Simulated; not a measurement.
# In2STe bilayer (AB) in a perpendicular field, part 2 of 4

Wanted: the out-of-plane response of the In2STe bilayer (AB). A positive field points along +c.

Plane-wave DFT, PBE-D3(BJ), built-in PAW (the session's first sound run).

So far. Step 2 (Relaxation): The lattice constant a goes from 4.157 to 4.102 Å.

## 3. Atoms held, field 0, start network

A sawtooth potential applies the field, turning back in the middle of the vacuum. With the dipole correction the typed value is the field outside the slab. The induced dipole is small, so the SCF threshold is tight.

The cell differs from the one that the last finished run ended in (c 57.426 → 31.721 Å).

The input, input.yaml:

```yaml
crystal:
  lattice:
    - [4.1017692197, 0.0, 0.0]
    - [-2.0508846098, 3.5522363447, 0.0]
    - [0.0, 0.0, 31.7212693632]
  atoms:
    - { symbol: Te, position: [0.3333333333, 0.6666666667, 0.2837213069] }
    - { symbol: In, position: [0.0, 0.0, 0.3315908841] }
    - { symbol: In, position: [0.0, 0.0, 0.419645857] }
    - { symbol: S, position: [0.3333333333, 0.6666666667, 0.452981612] }
    - { symbol: Te, position: [0.6666666667, 0.3333333333, 0.5471033172] }
    - { symbol: In, position: [0.3333333333, 0.6666666667, 0.5948751919] }
    - { symbol: In, position: [0.3333333333, 0.6666666667, 0.6829759522] }
    - { symbol: S, position: [0.6666666667, 0.3333333333, 0.7162786931] }
kpoints:
  mp_grid: { grid: [12, 12, 1] }
  band_path:
    path: [[0, 0, 0], [0.5, 0, 0], [0.33333333, 0.33333333, 0], [0, 0, 0]]
    npoints: 16
hamiltonian:
  xc: pbe
  dispersion: d3bj
scf:
  occupations: { method: fermi_dirac, width: 0.02585 }
  convergence: { dr2_threshold: 1.0e-10 }
efield:
  axis: 3
  dipole_correction: true
  ramp_position: 0.97
  ramp_width: 0.06
  amplitude: 0
output:
  dos: { projected: true, e_range: [-6, 5] }
  bader: true
  write_potential: true
  write_density: true
  volumetric_format: npy
  elf: true
```

On the command line:

```console
dft run input.yaml --threads 8 --pin off --max-ram 12288MiB --backend cpu --events-out ev --progress --plain --runs-dir out
```

Numbers of over 12 decimals in the logs are rounded to 6 here.

Output:

```text
[...]
Crystal: 8 atoms, lattice volume = 462.193 Å³
Basis set: ecut = 420 eV, 8975 PW (Γ)
Bands: 58, of which v1, the nominal top of the filled ones, is band 48 counted from 1 (47 counted from 0)
Symmetry: 6 space group operations
[...]
k-points: 19 of 144 (time reversal used)
[...]
SCF iter   1: F=—  HF=-38160.618700 eV  |F-HF|=—  |Δ(HF+E_count)|=         —  Δρ=1.05e-3  dr2=1.23e-2  ethr=1.77e-3  p=-0.046 e·Å  D=-1.82e-2 V/Å  ΔV_dip=0.58 eV  dr2_dipole=3.73e-4  V_vac-E_F(+/−)=5.25/4.67 eV  ⟨swp⟩=8.7  Hψ=5146  notcnv=0  defer=3
efield: sawtooth ramp at fractional position 0.9700 (set: `efield.ramp_position`, or a place that a band, a saddle search or an elastic batch's reference lends), width 0.0600; the density the first Hamiltonian is built on has a dipole p = -0.046 e·Å; the dipole correction subtracts the counter field D = -1.82e-2 V/Å, which shifts the + side's vacuum level by +0.58 eV against the − side's; the planar-averaged density in the ramp window peaks in size at 6.0e-6 e/Å³
[...]
SCF iter   2: F=—  HF=-38160.618847 eV  |F-HF|=—  |Δ(HF+E_count)|=   1.47e-4  Δρ=5.17e-4  dr2=2.40e-3  ethr=1.28e-5  p=-0.059 e·Å  D=-2.32e-2 V/Å  ΔV_dip=0.74 eV  dr2_dipole=1.21e-5  V_vac-E_F(+/−)=5.32/4.59 eV  ⟨swp⟩=3.6  Hψ=2525  notcnv=0  defer=96
[...]
SCF iter  12: F=-38160.619630 eV  HF=-38160.619630 eV  |F-HF|=1.38e-10  |Δ(HF+E_count)|=  4.51e-10  Δρ=6.97e-8  dr2=2.80e-11  ethr=1.00e-12  p=-0.067 e·Å  D=-2.63e-2 V/Å  ΔV_dip=0.84 eV  dr2_dipole=1.01e-13  V_vac-E_F(+/−)=5.38/4.55 eV  ⟨swp⟩=10.8  Hψ=4151  notcnv=0
SCF 1 converged in 12 iterations: F = -38160.619630 eV  dr2 = 2.80e-11
[...]
NSCF: frozen V_eff on 49 k-points
efield: sawtooth ramp at fractional position 0.9700 (kept from the solve that this one continues, or follows in the run), width 0.0600; the density the first Hamiltonian is built on has a dipole p = -0.067 e·Å; the dipole correction subtracts the counter field D = -2.63e-2 V/Å, which shifts the + side's vacuum level by +0.84 eV against the − side's; the planar-averaged density in the ramp window peaks in size at 3.5e-6 e/Å³
[...]
SCF converged after 12 iterations
Free energy (F): -38160.619630 eV
[...]
Internal energy: -38160.619629 eV  (E = F + TS)
E sigma→0 (E₀):  -38160.619629 eV
Entropy (-TS):   -0.000001 eV (-0.000 meV/atom)
Fermi energy:    1.444370 eV
Dipole field:    D = -0.026324 V/Å  (p = -0.067238 e·Å, saw-weighted, corrected)
Work function:   Φ+ = 5.3842 eV   Φ− = 4.5492 eV
Levels:          The Fermi level and band energies are counted from a zero that moves with the ramp; work functions are not
[...]
--- Band table (eV; the first three rows and the last of 19) ---
  k-point 0: bands = [... 44 lower, 0.8991, 0.8991, 1.1867, 1.1867, 1.6830, 2.4188, 3.6484, 4.1448, ... 6 higher]
  k-point 1: bands = [... 44 lower, 0.7107, 0.7866, 0.9341, 1.0771, 2.0263, 2.6076, 4.0055, 4.4269, ... 6 higher]
  k-point 2: bands = [... 44 lower, 0.3785, 0.5109, 0.8073, 0.8812, 2.5478, 2.9742, 3.8379, 4.2042, ... 6 higher]
  k-point 18: bands = [... 44 lower, -0.7927, -0.7479, -0.4216, -0.2835, 2.8473, 2.9955, 3.3732, 3.5973, ... 6 higher]
--- Bader charges: 8 sites ---
  site symbol  charge [e]  shift [e]
     0     Te     -0.4972     0.0008
     1     In      0.4817     0.0008
     2     In      0.8516     0.0018
     3      S     -0.8562     0.0018
     4     Te     -0.4732     0.0008
     5     In      0.4778     0.0008
     6     In      0.8616     0.0018
     7      S     -0.8461     0.0018
  estimated error of the sums over rays = 3.5e-4 e
```

Elapsed: 19 s, on 8 threads of Intel Xeon at 2.60GHz (Ice Lake), shared host; peak memory 2.2 GiB; 2.4 min of CPU time.

This step gave:

```yaml
dipole_along_the_normal: -0.06724 e·Å
gap_along_the_path: 0.4963 eV
smallest_direct_gap_along_the_path: 0.4963 eV
step_between_the_vacuum_levels: 0.8350 eV
ionisation_energy_upper_face: 5.642 eV
electron_affinity_upper_face: 5.146 eV
ionisation_energy_lower_face: 4.807 eV
gap_the_smaller_of_path_and_mesh: 0.4963 eV
```

Running mean over a fixed 2.8 Å (it still follows the layers) of the planar mean; the ramp of the sawtooth is left out. The electron's electrostatic potential energy less the Fermi level by z:

| z (Å) | electron's electrostatic potential energy less the Fermi level (eV) |
| --- | --- |
| 4 | 4.55 |
| 5 | 4.54 |
| 6 | 4.48 |
| 7 | 3.47 |
| 8 | 1.69 |
| 9 | -1.84 |
| 10 | -3.77 |
| 11 | -2.95 |
| 12 | -2.33 |
| 13 | -3.96 |
| 14 | -4.72 |
| 15 | -1.33 |
| 16 | 1.15 |
| 17 | -0.241 |
| 18 | -3.36 |
| 19 | -3.13 |
| 20 | -1.96 |
| 21 | -2.74 |
| 22 | -4.64 |
| 23 | -2.09 |
| 24 | 2.50 |
| 25 | 5.11 |
| 26 | 5.37 |
| 27 | 5.38 |
| 28 | 5.38 |

The density of states has structure finer than the step of the table below, so its rows give means over 0.2 eV, whole bins alone (the curve runs from -6 to 2.22 eV). Peaks (eV: height): -5.78: 12.9, -5.64: 11.5, -5.31: 10.7, -3.19: 11.6, -3.05: 10.4, -2.69: 14.7, -2.61: 10.6.

Density of states against energy, zero at the Fermi level of the run, which the smearing sets inside the gap; means over each step:

| energy (eV) | density of states (states/eV a cell) |
| --- | --- |
| -5.8 | 4.58 |
| -5.6 | 3.69 |
| -5.4 | 3.64 |
| -5.2 | 3.18 |
| -5.0 | 1.94 |
| -4.8 | 1.55 |
| -4.6 | 1.43 |
| -4.4 | 1.82 |
| -4.2 | 2.45 |
| -4.0 | 1.78 |
| -3.8 | 5.14 |
| -3.6 | 4.29 |
| -3.4 | 5.79 |
| -3.2 | 6.67 |
| -3.0 | 7.55 |
| -2.8 | 7.90 |
| -2.6 | 8.46 |
| -2.4 | 5.47 |
| -2.2 | 6.72 |
| -2.0 | 7.08 |
| -1.8 | 6.25 |
| -1.6 | 6.69 |
| -1.4 | 5.81 |
| -1.2 | 4.53 |
| -1.0 | 3.84 |
| -0.8 | 2.85 |
| -0.6 | 2.61 |
| -0.4 | 0.786 |
| -0.2 | 0.0455 |
| 0.0 | 0 |
| 0.2 | 0.00716 |
| 0.4 | 0.114 |
| 0.6 | 0.214 |
| 0.8 | 0.745 |
| 1.0 | 1.83 |
| 1.2 | 3.00 |
| 1.4 | 5.56 |
| 1.6 | 6.83 |
| 1.8 | 6.36 |
| 2.0 | 4.98 |

Projected DOS per atom over height of the atomic layer and energy from the Fermi level. Layers: Te In In S Te In In S from below.

Ten even steps from '0' (0.00 states/eV) to '9' (2.66 states/eV), each cell a mean:
```
12103331
23312242
22420011
00210000
00000000
00000000
00000000
10003001
20004101
41025211
62126212
62115105
41032117
41062129
21172124
21261012
00141001
10120000
00000000
10001100
22011100
11001231
```
Columns: height of the atomic layer (Å) from 9 to 22.7 (not evenly spaced); rows upwards: energy from the Fermi level (eV) from -5.96 to 2.23.

Electronic bands along the path, in eV, zero at the Fermi level of the run, which the smearing sets inside the gap:

| point | band 45 | band 46 | band 47 | band 48 | band 49 | band 50 | band 51 | band 52 |
| --- | --- | --- | --- | --- | --- | --- | --- | --- |
| Γ | -0.55 | -0.55 | -0.26 | -0.26 | 0.24 | 0.97 | 2.20 | 2.70 |
| halfway | -1.26 | -1.17 | -0.95 | -0.75 | 1.29 | 1.68 | 1.86 | 2.27 |
| M | -1.89 | -1.79 | -1.62 | -1.48 | 0.78 | 1.18 | 1.46 | 1.82 |
| halfway | -2.35 | -2.13 | -1.74 | -1.63 | 1.26 | 1.63 | 1.83 | 2.23 |
| K | -2.24 | -2.19 | -1.87 | -1.73 | 1.40 | 1.55 | 1.93 | 2.15 |
| halfway | -1.94 | -1.66 | -1.17 | -0.82 | 1.64 | 2.05 | 2.17 | 2.57 |
| Γ | -0.55 | -0.55 | -0.26 | -0.26 | 0.24 | 0.97 | 2.20 | 2.70 |

Electrostatic potential energy in the ca plane at fractional y = 0.667, with atoms of Te and S and In within 0.2 Å of it. With pseudopotentials it is smooth inside the atoms' cores, unlike the true potential.

Values in eV, 6 rows by 16 columns, each cell a mean:
```
  6   6   5   3  -1   1   3  -2   1   5   4  -1   1   4   5   4
  6   6   5   3   0   1   3  -1   2   5   4   0   1   3   4   3
  6   6  -4 -10   0   4   4   2  -9   1   5   3  -6 -14   1 -10
  6   5  -6   4  -6   5   5  -1 -32 -15   6   3 -24 -36  -5 -30
  6   5  -7  -1  -5   5   5   1 -29 -11   6   4 -20 -33  -3 -27
  6   6   0  -7   1   3   4   2  -2   3   5   3  -2  -6   2  -4
```
Columns run along c (16.0 Å, from fractional 0.18 to 0.69 of the cell; values clipped at the 3rd and 97th percentile), rows up along a (4.1 Å). Atoms in or near the plane, at fractional coordinates: Te at (0.28, 0.33), S at (0.45, 0.33), In at (0.59, 0.33), In at (0.68, 0.33).

Valence density in the ca plane at fractional y = 0.667, with atoms of Te and S and In within 0.2 Å of it. It is the smooth field of the valence electrons, not physical close to the nuclei.

Ten steps, logarithmic in the rise over the least value, from '0' (0 e/Å³) to '9' (14 e/Å³), each cell a mean:
```
00000000000000000001111111100011111100001122
00000000000000000000011121110111111000001122
00000000000000000001111111100111111000001122
00000000000000000012222111000011122110000112
00000000000000000123332211000001233321000011
00000000000000001246764210000001244442100001
00000000000000001358985210000001343343100001
00000000000000001359985210000001343343100001
00000000000000001247864210000001344443100001
00000000000000000123433211000001233331000011
00000000000000000012222111000011122210000111
```
Columns run along c (16.0 Å, from fractional 0.06 to 0.56 of the cell), rows up along a (4.1 Å). Atoms in or near the plane, at fractional coordinates: Te at (0.28, 0.33), S at (0.45, 0.33).

ELF in the ca plane at fractional y = 0.667, with atoms of Te and S and In within 0.2 Å of it. It is the smooth field of the valence electrons, not physical close to the nuclei.

Ten even steps from '0' (0.00) to '9' (0.92), each cell a mean:
```
00000000000000001123333222344322222210025776
00000000000000000000122222344432211000036766
00000000000000000122333222344322222210026766
00000000000000124566665422222222345552013566
00000000000001357876556642111113678886201344
00000000000012578863235652100025887899610012
00000000000013578740013552000026872389820011
00000000000013578740003552000026872289820001
00000000000012578753134652100025887799610012
00000000000001367875556642110113688887301234
00000000000000135676666432222222356653003566
```
Columns run along c (16.0 Å, from fractional 0.06 to 0.56 of the cell), rows up along a (4.1 Å). Atoms in or near the plane, at fractional coordinates: Te at (0.28, 0.33), S at (0.45, 0.33).

The gap is 0.50 eV, with the valence edge 5.64 eV and the conduction edge 5.15 eV under the upper vacuum level. Spin-orbit coupling, left out in this run, matters for the bands of elements this heavy.

## 4. Single point, field 0.1 V/Å

input.yaml: that of step 3 with these lines changed.

```diff
@@ -28,8 +28,6 @@
   dipole_correction: true
-  ramp_position: 0.97
-  ramp_width: 0.06
-  amplitude: 0
+  ramp_position: 0.9606
+  ramp_width: 0.0684
+  amplitude: 0.1
 output:
-  dos: { projected: true, e_range: [-6, 5] }
-  bader: true
   write_potential: true
@@ -37,2 +35 @@
   volumetric_format: npy
-  elf: true
```

Output:

```text
[...]
Crystal: 8 atoms, lattice volume = 462.193 Å³
Basis set: ecut = 420 eV, 8975 PW (Γ)
Bands: 58, of which v1, the nominal top of the filled ones, is band 48 counted from 1 (47 counted from 0)
Symmetry: 6 space group operations
[...]
k-points: 19 of 144 (time reversal used)
[...]
k-point 0: bands = [... 44 lower, 0.8445, 0.8445, 1.2197, 1.2197, 1.6673, 2.4557, 3.5942, 4.1803, ... 6 higher]
  k-point 1: bands = [... 44 lower, 0.7320, 0.7535, 0.9494, 1.1101, 2.0089, 2.6485, 3.9513, 4.4571, ... 6 higher]
  k-point 2: bands = [... 44 lower, 0.3769, 0.4564, 0.8403, 0.9108, 2.5199, 3.0227, 3.7921, 4.2443, ... 6 higher]
  k-point 18: bands = [... 44 lower, -0.8450, -0.7873, -0.3843, -0.2441, 2.8021, 2.9932, 3.3751, 3.6371, ... 6 higher]
[key lines of the parts left out:]
SCF converged after 16 iterations
Free energy (F): -38160.618899 eV
Fermi energy:    1.453023 eV
Dipole field:    D = 0.020617 V/Å  (p = 0.052662 e·Å, saw-weighted, corrected)
```

Elapsed: 13 s, on 8 threads; peak memory 2 GiB.

The dipole is 0.0527 e·Å, 0.120 e·Å from its value without field, and the gap 0.448 eV.

## 5. Single point, field -0.1 V/Å

input.yaml: that of step 4 with these lines changed.

```diff
@@ -30,3 +30,3 @@
   ramp_width: 0.0684
-  amplitude: 0.1
+  amplitude: -0.1
 output:
```

Output:

```text
[...]
Crystal: 8 atoms, lattice volume = 462.193 Å³
Basis set: ecut = 420 eV, 8975 PW (Γ)
Bands: 58, of which v1, the nominal top of the filled ones, is band 48 counted from 1 (47 counted from 0)
Symmetry: 6 space group operations
[...]
k-points: 19 of 144 (time reversal used)
[...]
k-point 0: bands = [... 44 lower, 0.9626, 0.9626, 1.1608, 1.1608, 1.7059, 2.3922, 3.7106, 4.1168, ... 6 higher]
  k-point 1: bands = [... 44 lower, 0.6740, 0.8500, 0.9296, 1.0512, 2.0491, 2.5777, 4.0671, 4.4017, ... 6 higher]
  k-point 2: bands = [... 44 lower, 0.3855, 0.5741, 0.7814, 0.8640, 2.5814, 2.9352, 3.8916, 4.1710, ... 6 higher]
  k-point 18: bands = [... 44 lower, -0.7327, -0.6997, -0.4508, -0.3137, 2.9010, 2.9960, 3.3888, 3.5635, ... 6 higher]
[key lines of the parts left out:]
SCF converged after 15 iterations
Free energy (F): -38160.632340 eV
Fermi energy:    1.442862 eV
Dipole field:    D = -0.073190 V/Å  (p = -0.186944 e·Å, saw-weighted, corrected)
```

The job ended after 12 s (8 threads; peak memory 2 GiB).

The dipole is -0.187 e·Å, -0.120 e·Å from its value without field, and the gap 0.545 eV.

## 6. Single point, field 0.2 V/Å

input.yaml: that of step 5 with these lines changed.

```diff
@@ -30,3 +30,3 @@
   ramp_width: 0.0684
-  amplitude: -0.1
+  amplitude: 0.2
 output:
```

Output:

```text
[...]
Crystal: 8 atoms, lattice volume = 462.193 Å³
Basis set: ecut = 420 eV, 8975 PW (Γ)
Bands: 58, of which v1, the nominal top of the filled ones, is band 48 counted from 1 (47 counted from 0)
Symmetry: 6 space group operations
[...]
k-points: 19 of 144 (time reversal used)
[...]
k-point 0: bands = [... 44 lower, 0.7858, 0.8654, 1.2467, 1.2467, 1.6466, 2.4891, 3.5346, 4.2100, ... 6 higher]
  k-point 1: bands = [... 44 lower, 0.6734, 0.7885, 0.9624, 1.1371, 1.9850, 2.6861, 3.8911, 4.4758, ... 6 higher]
  k-point 2: bands = [... 44 lower, 0.3690, 0.3979, 0.8673, 0.9383, 2.4860, 3.0662, 3.7415, 4.2776, ... 6 higher]
  k-point 18: bands = [... 44 lower, -0.8819, -0.8307, -0.3521, -0.2094, 2.7527, 2.9767, 3.3806, 3.6695, ... 6 higher]
[key lines of the parts left out:]
SCF converged after 17 iterations
Free energy (F): -38160.630170 eV
Fermi energy:    1.456134 eV
Dipole field:    D = 0.067657 V/Å  (p = 0.172811 e·Å, saw-weighted, corrected)
```

Elapsed: 14 s, on 8 threads; peak memory 2 GiB; 1.7 min of CPU time.

The dipole is 0.173 e·Å, 0.240 e·Å from its value without field, and the gap 0.400 eV.

## 7. Single point, field -0.2 V/Å

input.yaml: that of step 6 with these lines changed.

```diff
@@ -30,3 +30,3 @@
   ramp_width: 0.0684
-  amplitude: 0.2
+  amplitude: -0.2
 output:
```

Output:

```text
[...]
Crystal: 8 atoms, lattice volume = 462.193 Å³
Basis set: ecut = 420 eV, 8975 PW (Γ)
Bands: 58, of which v1, the nominal top of the filled ones, is band 48 counted from 1 (47 counted from 0)
Symmetry: 6 space group operations
[...]
k-points: 19 of 144 (time reversal used)
[...]
k-point 0: bands = [... 44 lower, 1.0216, 1.0216, 1.1292, 1.1292, 1.7219, 2.3639, 3.7673, 4.0836, ... 6 higher]
  k-point 1: bands = [... 44 lower, 0.6309, 0.9089, 0.9228, 1.0196, 2.0629, 2.5472, 4.1227, 4.3700, ... 6 higher]
  k-point 2: bands = [... 44 lower, 0.3836, 0.6328, 0.7500, 0.8474, 2.6053, 2.8951, 3.9394, 4.1325, ... 6 higher]
  k-point 18: bands = [... 44 lower, -0.6796, -0.6558, -0.4848, -0.3461, 2.9500, 2.9821, 3.4081, 3.5230, ... 6 higher]
[key lines of the parts left out:]
SCF converged after 16 iterations
Free energy (F): -38160.657012 eV
Fermi energy:    1.435292 eV
Dipole field:    D = -0.119994 V/Å  (p = -0.306495 e·Å, saw-weighted, corrected)
```

Wall time 13 s (8 threads); peak memory 2 GiB; 95 s of CPU time.

The dipole is -0.306 e·Å, -0.239 e·Å from its value without field, and the gap 0.593 eV.

## 8. Atoms held, field 0.35 V/Å

input.yaml: that of step 7 with these lines changed.

```diff
@@ -28,6 +28,8 @@
   dipole_correction: true
-  ramp_position: 0.9606
-  ramp_width: 0.0684
-  amplitude: -0.2
+  ramp_position: 0.9421
+  ramp_width: 0.1053
+  amplitude: 0.35
 output:
+  dos: { projected: true, e_range: [-6, 5] }
+  bader: true
   write_potential: true
@@ -35 +37,2 @@
   volumetric_format: npy
+  elf: true
```

Output:

```text
[...]
Crystal: 8 atoms, lattice volume = 462.193 Å³
Basis set: ecut = 420 eV, 8975 PW (Γ)
Bands: 58, of which v1, the nominal top of the filled ones, is band 48 counted from 1 (47 counted from 0)
Symmetry: 6 space group operations
[...]
k-points: 19 of 144 (time reversal used)
[...]
--- Bader charges: 8 sites ---
  site symbol  charge [e]  shift [e]
     0     Te     -0.5249     0.0008
     1     In      0.4789     0.0008
     2     In      0.8568     0.0018
     3      S     -0.8455     0.0018
     4     Te     -0.4861     0.0008
     5     In      0.4753     0.0008
     6     In      0.8697     0.0018
     7      S     -0.8242     0.0018
  estimated error of the sums over rays = 3.5e-4 e
[key lines of the parts left out:]
SCF converged after 16 iterations
Free energy (F): -38160.669644 eV
Fermi energy:    1.459482 eV
Dipole field:    D = 0.138455 V/Å  (p = 0.353648 e·Å, saw-weighted, corrected)
```

The job ended after 21 s (8 threads; peak memory 2.1 GiB).

The dipole is 0.354 e·Å, 0.421 e·Å from its value without field, and the gap 0.332 eV.

(Continued in part 3 of 4.)

[Logs are printed without paths, hosts, clocks, repeated set-up lines and the standing remarks that a program may print on its own settings, such as how far it seeks lower states.]

[Hosts, paths, dates, database ids (printed as entryN), source tags and the programs' standing remarks are cut or masked in the printed files.]

[Maps of the electrostatic potential energy from the program leave out the sawtooth potential of an applied field or a dipole correction, so their vacuum need not be flat; planar profiles and work functions include it.]

[The density of states shown here was stored with 400 of the rows of the run's finer table, so its peaks can read low, often by over a quarter, or be missed, and its means over a window can be off by a tenth or more.]
